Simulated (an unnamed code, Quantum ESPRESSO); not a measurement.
# Thickness dependence of honeycomb BP, part 2 of 7

What does each added layer of honeycomb BP bring in screening, and what does it do to the gap?

Quantum ESPRESSO 7.5; plane-wave DFT, PBE, GBRV ultrasoft pseudopotentials; geometry by the unnamed code with PAW datasets.

So far: Starting point; Relaxation with the unnamed code, 1 layer.

## 3. SCF with pw.x, 1 layer: no field

The zero-field run is the reference. tefield and dipfield are on already, so that all runs share k-points and boundary.

Level of this step: plane-wave DFT, PBE, GBRV ultrasoft pseudopotentials (Quantum ESPRESSO 7.5).

File n1.f0.in:

```
&control
  prefix = 'n1.f0'
  outdir = './out'
  pseudo_dir = './pseudo'
  calculation = 'scf'
  tprnfor = .true.
  tefield = .true.
  dipfield = .true.
/
&system
  ibrav = 0
  nat = 2
  ntyp = 2
  ecutwfc = 40
  ecutrho = 200
  occupations = 'smearing'
  smearing = 'fd'
  degauss = 0.004
  edir = 3
  emaxpos = 0.97
  eopreg = 0.04
  eamp = 0.0
  nbnd = 8
/
&electrons
  conv_thr = 1e-09
  mixing_beta = 0.4
  electron_maxstep = 120
  mixing_mode = 'plain'
/
ATOMIC_SPECIES
  P   30.9738  p_pbe_v1.5.uspp.F.UPF
  B   10.8100  b_pbe_v1.4.uspp.F.UPF
CELL_PARAMETERS angstrom
  3.21398541805985 0.00000000000000 0.00000000000000
  -1.60699270902992 2.78339301943258 0.00000000000000
  0.00000000000000 0.00000000000000 17.00000000000000
ATOMIC_POSITIONS crystal
  P   0.666666666667 0.333333333333 0.500000006271
  B   0.333333333333 0.666666666667 0.499999993729
K_POINTS automatic
  12 12 1 0 0 0
```

Launch:

```
> OMP_NUM_THREADS=1 mpirun -n 2 pw.x -nk 2 -in n1.f0.in > n1.f0.out
```

The program printed:

```text
Program PWSCF v.7.5 starts
[citation notice left out]

     Parallel version (MPI & OpenMP), running on       2 processor cores
     Number of MPI processes:                 2
     Threads/MPI process:                     1

     MPI processes distributed on     1 nodes
[...]
Current dimensions of program PWSCF are:
     Max number of different atomic species (ntypx) = 10
     Max number of k-points (npk) =  40000
     Max angular momentum in pseudopotentials (lmaxx) =  4
     Presently no symmetry can be used with electric field

     K-points division:     npool     =       2
     Subspace diagonalization in iterative solution of the eigenvalue problem:
     a serial algorithm will be used

     G-vector sticks info
     --------------------
     sticks:   dense  smooth     PW     G-vecs:    dense   smooth      PW
     Sum         511     421    139                49123    35133    6885

     Using Slab Decomposition

     bravais-lattice index     =            0
     lattice parameter (alat)  =       6.0736  a.u.
     unit-cell volume          =    1026.2755 (a.u.)^3
     number of atoms/cell      =            2
     number of atomic types    =            2
     number of electrons       =         8.00
     number of Kohn-Sham states=            8
     kinetic-energy cutoff     =      40.0000  Ry
     charge density cutoff     =     200.0000  Ry
     scf convergence threshold =      1.0E-09
     mixing beta               =       0.4000
     number of iterations used =            8  plain     mixing
     Exchange-correlation=  SLA  PW   PBX  PBC
                           (   1   4   3   4   0   0   0)

     celldm(1)=   6.073552  celldm(2)=   0.000000  celldm(3)=   0.000000
     celldm(4)=   0.000000  celldm(5)=   0.000000  celldm(6)=   0.000000

     crystal axes: (cart. coord. in units of alat)
               a(1) = (   1.000000   0.000000   0.000000 )
               a(2) = (  -0.500000   0.866025   0.000000 )
               a(3) = (   0.000000   0.000000   5.289383 )

     reciprocal axes: (cart. coord. in units 2 pi/alat)
               b(1) = (  1.000000  0.577350 -0.000000 )
               b(2) = (  0.000000  1.154701  0.000000 )
               b(3) = (  0.000000 -0.000000  0.189058 )

     PseudoPot. # 1 for P  read from file:
     ./pseudo/p_pbe_v1.5.uspp.F.UPF
     Pseudo is Ultrasoft + core correction, Zval =  5.0
     Generated by new atomic code, or converted to UPF format
     Using radial grid of  903 points,  6 beta functions with:
                l(1) =   0
                l(2) =   0
                l(3) =   1
                l(4) =   1
                l(5) =   2
                l(6) =   2
     Q(r) pseudized with  8 coefficients,  rinner =    1.300   1.300   1.300
                                                       1.300   1.300

     PseudoPot. # 2 for B  read from file:
     ./pseudo/b_pbe_v1.4.uspp.F.UPF
     Pseudo is Ultrasoft + core correction, Zval =  3.0
     Generated by new atomic code, or converted to UPF format
     Using radial grid of  781 points,  4 beta functions with:
                l(1) =   0
                l(2) =   0
                l(3) =   1
                l(4) =   1
     Q(r) pseudized with  8 coefficients,  rinner =    1.100   1.100   1.100

     atomic species   valence    mass     pseudopotential
     P                 5.00    30.97380     P ( 1.00)
     B                 3.00    10.81000     B ( 1.00)

     No symmetry found

   Cartesian axes

     site n.     atom                  positions (alat units)
         1        P      tau(   1) = (   0.5000000   0.2886751   2.6446916  )
         2        B      tau(   2) = (  -0.0000000   0.5773503   2.6446915  )

     number of k points=    74  Fermi-Dirac smearing, width (Ry)=  0.0040
                       cart. coord. in units 2pi/alat
        k(    1) = (   0.0000000   0.0000000   0.0000000), wk =   0.0138889
        k(    2) = (   0.0000000   0.0962250   0.0000000), wk =   0.0277778
        k(    3) = (   0.0000000   0.1924501   0.0000000), wk =   0.0277778
        k(    4) = (   0.0000000   0.2886751   0.0000000), wk =   0.0277778
        k(    5) = (   0.0000000   0.3849002   0.0000000), wk =   0.0277778
        k(    6) = (   0.0000000   0.4811252   0.0000000), wk =   0.0277778
        k(    7) = (   0.0000000  -0.5773503   0.0000000), wk =   0.0138889
        k(    8) = (   0.0833333   0.0481125   0.0000000), wk =   0.0277778
        k(    9) = (   0.0833333   0.1443376   0.0000000), wk =   0.0277778
        k(   10) = (   0.0833333   0.2405626   0.0000000), wk =   0.0277778
[...]
k(   74) = (  -0.5000000  -0.8660254   0.0000000), wk =   0.0138889

     Dense  grid:    49123 G-vectors     FFT dimensions: (  27,  27, 150)

     Smooth grid:    35133 G-vectors     FFT dimensions: (  25,  25, 135)

     Initial potential from superposition of free atoms

     starting charge       7.9996, renormalised to       8.0000

     negative rho (up, down):  5.349E-05 0.000E+00

     Adding external electric field

     Computed dipole along edir(3) :
        Dipole               -0.0000 Ry au,         -0.0000 Debye
        Dipole field         -0.0000 Ry au,

        Potential amp.        0.0000 Ry
        Total length         30.8403 bohr

     Starting wfcs are    8 randomized atomic wfcs

     Self-consistent Calculation

     iteration #  1     ecut=    40.00 Ry     beta= 0.40
     Davidson diagonalization with overlap
     ethr =  1.00E-02,  avg # of iterations =  5.3

     negative rho (up, down):  7.334E-05 0.000E+00

     Adding external electric field

     Computed dipole along edir(3) :
        Dipole               -0.0000 Ry au,         -0.0001 Debye
        Dipole field         -0.0000 Ry au,

        Potential amp.        0.0000 Ry
        Total length         30.8403 bohr

     total energy              =     -21.89847559 Ry
     estimated scf accuracy    <       0.18204423 Ry

     iteration #  2     ecut=    40.00 Ry     beta= 0.40
[...]
negative rho (up, down):  9.567E-05 0.000E+00

[...]
Dipole                0.0000 Ry au,          0.0000 Debye
[...]
total energy              =     -21.91691094 Ry
     estimated scf accuracy    <       0.02133375 Ry

     iteration #  3     ecut=    40.00 Ry     beta= 0.40
[...]
negative rho (up, down):  1.195E-04 0.000E+00

[...]
Dipole                0.0000 Ry au,          0.0001 Debye
[...]
total energy              =     -21.91694231 Ry
     estimated scf accuracy    <       0.00440513 Ry

     iteration #  4     ecut=    40.00 Ry     beta= 0.40
[...]
negative rho (up, down):  1.282E-04 0.000E+00

[...]
Dipole               -0.0000 Ry au,         -0.0001 Debye
[...]
total energy              =     -21.91746695 Ry
     estimated scf accuracy    <       0.00022014 Ry

     iteration #  5     ecut=    40.00 Ry     beta= 0.40
[...]
c_bands:  1 eigenvalues not converged
     c_bands:  1 eigenvalues not converged
     c_bands:  1 eigenvalues not converged
     c_bands:  1 eigenvalues not converged
     c_bands:  1 eigenvalues not converged
     c_bands:  1 eigenvalues not converged
     c_bands:  1 eigenvalues not converged
     c_bands:  1 eigenvalues not converged
     c_bands:  1 eigenvalues not converged
     c_bands:  2 eigenvalues not converged
     c_bands:  1 eigenvalues not converged
[...]
negative rho (up, down):  1.328E-04 0.000E+00

[...]
Dipole                0.0000 Ry au,          0.0000 Debye
[...]
total energy              =     -21.91752667 Ry
     estimated scf accuracy    <       0.00007677 Ry

     iteration #  6     ecut=    40.00 Ry     beta= 0.40
[...]
negative rho (up, down):  1.351E-04 0.000E+00

[...]
Dipole               -0.0000 Ry au,         -0.0001 Debye
[...]
total energy              =     -21.91754280 Ry
     estimated scf accuracy    <       0.00000028 Ry

     iteration #  7     ecut=    40.00 Ry     beta= 0.40
[...]
negative rho (up, down):  1.363E-04 0.000E+00

[...]
Dipole                0.0000 Ry au,          0.0001 Debye
[...]
total energy              =     -21.91754489 Ry
     estimated scf accuracy    <       0.00000043 Ry

     iteration #  8     ecut=    40.00 Ry     beta= 0.40
[...]
negative rho (up, down):  1.370E-04 0.000E+00

[...]
Dipole               -0.0000 Ry au,         -0.0000 Debye
[...]
total energy              =     -21.91754497 Ry
     estimated scf accuracy    <          9.3E-09 Ry

     iteration #  9     ecut=    40.00 Ry     beta= 0.40
[...]
negative rho (up, down):  1.375E-04 0.000E+00

[...]
Dipole               -0.0000 Ry au,         -0.0000 Debye
[...]
total energy              =     -21.91754499 Ry
     estimated scf accuracy    <          7.7E-09 Ry

     iteration # 10     ecut=    40.00 Ry     beta= 0.40
[...]
negative rho (up, down):  1.377E-04 0.000E+00

[...]
Dipole                0.0000 Ry au,          0.0000 Debye
[...]
total energy              =     -21.91754499 Ry
     estimated scf accuracy    <          1.4E-09 Ry

     iteration # 11     ecut=    40.00 Ry     beta= 0.40
[...]
negative rho (up, down):  1.382E-04 0.000E+00

[...]
Dipole               -0.0000 Ry au,         -0.0000 Debye
[...]
End of self-consistent calculation

          k = 0.0000 0.0000 0.0000 (  4361 PWs)   bands (ev):

   -16.6384  -7.0930  -4.6330  -4.6330   0.7973   1.6857   1.6857   1.9485

          k = 0.0000 0.0962 0.0000 (  4359 PWs)   bands (ev):

   -16.5331  -6.9785  -5.1675  -4.8363   0.9146   1.4975   2.0801   2.1133

          k = 0.0000 0.1925 0.0000 (  4353 PWs)   bands (ev):

   -16.2201  -6.6381  -6.4261  -5.3064   0.9858   1.3959   2.4725   3.2509

          k = 0.0000 0.2887 0.0000 (  4383 PWs)   bands (ev):

   -15.7102  -7.9318  -6.0818  -5.8214   0.5734   1.9954   2.1575   3.1454

          k = 0.0000 0.3849 0.0000 (  4390 PWs)   bands (ev):

   -15.0328  -9.4163  -6.2468  -5.3379   0.2023   0.5729   2.8738   4.3215

          k = 0.0000 0.4811 0.0000 (  4392 PWs)   bands (ev):

   -14.2850 -10.6778  -6.5197  -4.5021  -0.8034  -0.0387   3.9637   5.2030

[...]
the Fermi energy is    -2.5080 ev

!    total energy              =     -21.91754499 Ry
     estimated scf accuracy    <          4.2E-11 Ry
     smearing contrib. (-TS)   =      -0.00000051 Ry
     internal energy E=F+TS    =     -21.91754448 Ry

     The total energy is F=E-TS. E is the sum of the following terms:
     one-electron contribution =    -100.70351950 Ry
     hartree contribution      =      51.44952915 Ry
     xc contribution           =      -8.85586706 Ry
     ewald contribution        =      36.19231294 Ry
     electric field correction =       0.00000000 Ry

     convergence has been achieved in  11 iterations

     negative rho (up, down):  1.382E-04 0.000E+00

     Forces acting on atoms (cartesian axes, Ry/au):

     atom    1 type  1   force =    -0.00000003    0.00000002   -0.00000000
     atom    2 type  2   force =     0.00000003   -0.00000002    0.00000000

     Total force =     0.000000     Total SCF correction =     0.000000
     SCF correction compared to forces is large: reduce conv_thr to get better values

[...]
=------------------------------------------------------------------------------=
   JOB DONE.
=------------------------------------------------------------------------------=
```

Numbers from this step:

* free energy: -298.2034 eV
* Fermi energy: -2.508 eV
* dipole along the normal: 0 e·Å
* valence top, on the run's zero: -2.960 eV
* conduction bottom, on the run's zero: -2.056 eV
* gap by band count: 0.9040 eV

The run needed 11 iterations to bring the estimated error under 1e-09 Ry.

## 4. Potential by pp.x, 1 layer

plot_num = 11 writes the bare and Hartree potential. It leaves out exchange and correlation, which fade slowly, so it flattens close to the surface.

File n1.f0.pot.in:

```
&inputpp
  prefix = 'n1.f0'
  outdir = './out'
  filplot = 'n1.f0.pot.dat'
  plot_num = 11
/
```

Launch:

```
> OMP_NUM_THREADS=1 mpirun -n 2 pp.x -in n1.f0.pot.in > n1.f0.pot.out
```

The program printed:

```text
[banner, memory and clock lines left out]
Program POST-PROC v.7.5 starts

          URL

     ./out/n1.f0.save/

     IMPORTANT: XC functional enforced from input :
     Exchange-correlation= PBE
                           (   1   4   3   4   0   0   0)
     Any further DFT definition will be discarded
     Please, verify this is what you really want

     negative rho (up, down):  1.382E-04 0.000E+00

     Adding external electric field

     Computed dipole along edir(3) :
        Dipole               -0.0000 Ry au,         -0.0000 Debye
        Dipole field         -0.0000 Ry au,

        Potential amp.        0.0000 Ry
        Total length         30.8403 bohr

     Calling punch_plot, plot_num =  11

     Adding external electric field

     Computed dipole along edir(3) :
        Dipole               -0.0000 Ry au,         -0.0000 Debye
        Dipole field         -0.0000 Ry au,

        Potential amp.        0.0000 Ry
        Total length         30.8403 bohr

     Writing data to file  n1.f0.pot.dat
     Message from routine chdens:
     namelist plot not found or invalid, exiting
```

Numbers from this step:

| Property | Result |
| --- | --- |
| slope of the potential above | 1.73e-5 eV/Å |
| upper vacuum line continued to the top atoms, over the valence top | 5.125 eV |
| slope of the potential below | -1.31e-5 eV/Å |
| lower vacuum line continued to the bottom atoms, over the valence top | 5.125 eV |
| vacuum level at the upper face over the valence top of the mesh | 5.125 eV |
| vacuum level at the lower face over the valence top of the mesh | 5.125 eV |

Electrostatic potential energy of an electron, with the sawtooth; zero at the highest filled level of the SCF mesh. Potential energy, planar mean against z:

z (Å), potential energy, planar mean (eV) and a bar from the least value:
```
      0.0        5.1 ##############################
      0.5        5.1 ##############################
      1.0        5.1 ##############################
      1.5        5.1 ##############################
      2.0        5.1 ##############################
      2.5        5.1 ##############################
      3.0        5.1 ##############################
      3.5        5.1 ##############################
      4.0        5.1 ##############################
      4.5        5.1 ##############################
      5.0        5.1 ##############################
      5.5        5.1 ##############################
      6.0        5.1 ##############################
      6.5        4.9 ##############################
      7.0        4.3 #############################
      7.5        1.5 ##########################
      8.0       -9.3 ##############
      8.5      -21.8 
      9.0       -9.3 ##############
      9.5        1.5 ##########################
     10.0        4.3 #############################
     10.5        4.9 ##############################
     11.0        5.1 ##############################
     11.5        5.1 ##############################
     12.0        5.1 ##############################
     12.5        5.1 ##############################
     13.0        5.1 ##############################
     13.5        5.1 ##############################
     14.0        5.1 ##############################
     14.5        5.1 ##############################
     15.0        5.1 ##############################
     15.5        5.1 ##############################
     16.0        5.1 ##############################
     16.5        5.1 ##############################
```

## 5. SCF with pw.x, 1 layer: field 0.1 V/Å

eamp is the field in Hartree atomic units (1 a.u. = 51.42 V/Å). With dipfield on, it is the field in the vacuum beside an isolated sheet. The run starts from the density of the one before.

n1.f1.in is the input of step 3 with these lines changed:

```diff
@@ -1,3 +1,3 @@
 &control
-  prefix = 'n1.f0'
+  prefix = 'n1.f1'
   outdir = './out'
@@ -21,3 +21,3 @@
   eopreg = 0.04
-  eamp = 0.0
+  eamp = 0.00194469
   nbnd = 8
@@ -29,2 +29,3 @@
   mixing_mode = 'plain'
+  startingpot = 'file'
 /
```

Launch:

```
> cp -r out/n1.f0.save out/n1.f1.save
> OMP_NUM_THREADS=1 mpirun -n 2 pw.x -nk 2 -in n1.f1.in > n1.f1.out
```

The program printed:

```text
[banner, memory and clock lines left out]
Program PWSCF v.7.5 starts
[...]
number of electrons       =         8.00
     number of Kohn-Sham states=            8
     kinetic-energy cutoff     =      40.0000  Ry
     charge density cutoff     =     200.0000  Ry
[...]
number of k points=    74  Fermi-Dirac smearing, width (Ry)=  0.0040
[...]
Dense  grid:    49123 G-vectors     FFT dimensions: (  27,  27, 150)
[...]
The initial density is read from file :
[...]
negative rho (up, down):  1.382E-04 0.000E+00
[...]
Starting wfcs are    8 randomized atomic wfcs
[...]
negative rho (up, down):  1.384E-04 0.000E+00
[...]
estimated scf accuracy    <       0.00052462 Ry
[...]
negative rho (up, down):  1.385E-04 0.000E+00
[...]
estimated scf accuracy    <       0.00017281 Ry
[...]
negative rho (up, down):  1.386E-04 0.000E+00
[...]
estimated scf accuracy    <       0.00000113 Ry
[...]
negative rho (up, down):  1.384E-04 0.000E+00
[...]
estimated scf accuracy    <       0.00000132 Ry
[...]
negative rho (up, down):  1.383E-04 0.000E+00
[...]
estimated scf accuracy    <       0.00000006 Ry
[...]
negative rho (up, down):  1.382E-04 0.000E+00
[...]
estimated scf accuracy    <       0.00000004 Ry
[...]
negative rho (up, down):  1.381E-04 0.000E+00
[...]
Computed dipole along edir(3) :
        Dipole                0.0249 Ry au,          0.0632 Debye
        Dipole field          0.0003 Ry au,
        E field amplitude [Ha a.u.]:  1.9447E-03
        Potential amp.        0.1012 Ry
        Total length         30.8403 bohr
[...]
the Fermi energy is    -2.4941 ev
!    total energy              =     -21.91759349 Ry
     estimated scf accuracy    <          9.4E-10 Ry
     smearing contrib. (-TS)   =      -0.00000051 Ry
     internal energy E=F+TS    =     -21.91759298 Ry
[...]
one-electron contribution =    -100.70326327 Ry
     hartree contribution      =      51.44929340 Ry
     xc contribution           =      -8.85584690 Ry
     ewald contribution        =      36.19231294 Ry
     electric field correction =      -0.00008915 Ry
     convergence has been achieved in   7 iterations
     negative rho (up, down):  1.381E-04 0.000E+00
[...]
Total force =     0.000107     Total SCF correction =     0.000079
[...]
```

This step gave:

* free energy: -298.2041 eV
* Fermi energy: -2.494 eV
* dipole along the normal: 0.01316 e·Å
* valence top, on the run's zero: -2.946 eV
* conduction bottom, on the run's zero: -2.042 eV

## 6. Electrostatic potential, 1 layer

File n1.f1.pot.in:

```
&inputpp
  prefix = 'n1.f1'
  outdir = './out'
  filplot = 'n1.f1.pot.dat'
  plot_num = 11
/
```

Launch:

```
> OMP_NUM_THREADS=1 mpirun -n 2 pp.x -in n1.f1.pot.in > n1.f1.pot.out
```

This step gave:

```
slope of the potential above                                          : 0.1000 eV/Å
upper vacuum line continued to the top atoms, over the valence top    : 4.992 eV
slope of the potential below                                          : 0.09998 eV/Å
lower vacuum line continued to the bottom atoms, over the valence top : 5.259 eV
```

The slope in the vacuum is 0.100 eV/Å for an applied 0.10 V/Å, as it should be.

(Part 2 of 7 ends here.)

[Logs are printed without paths, hosts, clocks, repeated set-up lines and the standing remarks that a program may print on its own settings, such as how far it seeks lower states.]

[Hosts, paths, dates, database ids (printed as entryN), source tags and the programs' standing remarks are cut or masked in the printed files.]

[Maps of the electrostatic potential energy from the unnamed code leave out the sawtooth potential of an applied field or a dipole correction, so their vacuum need not be flat; planar profiles and work functions include it.]
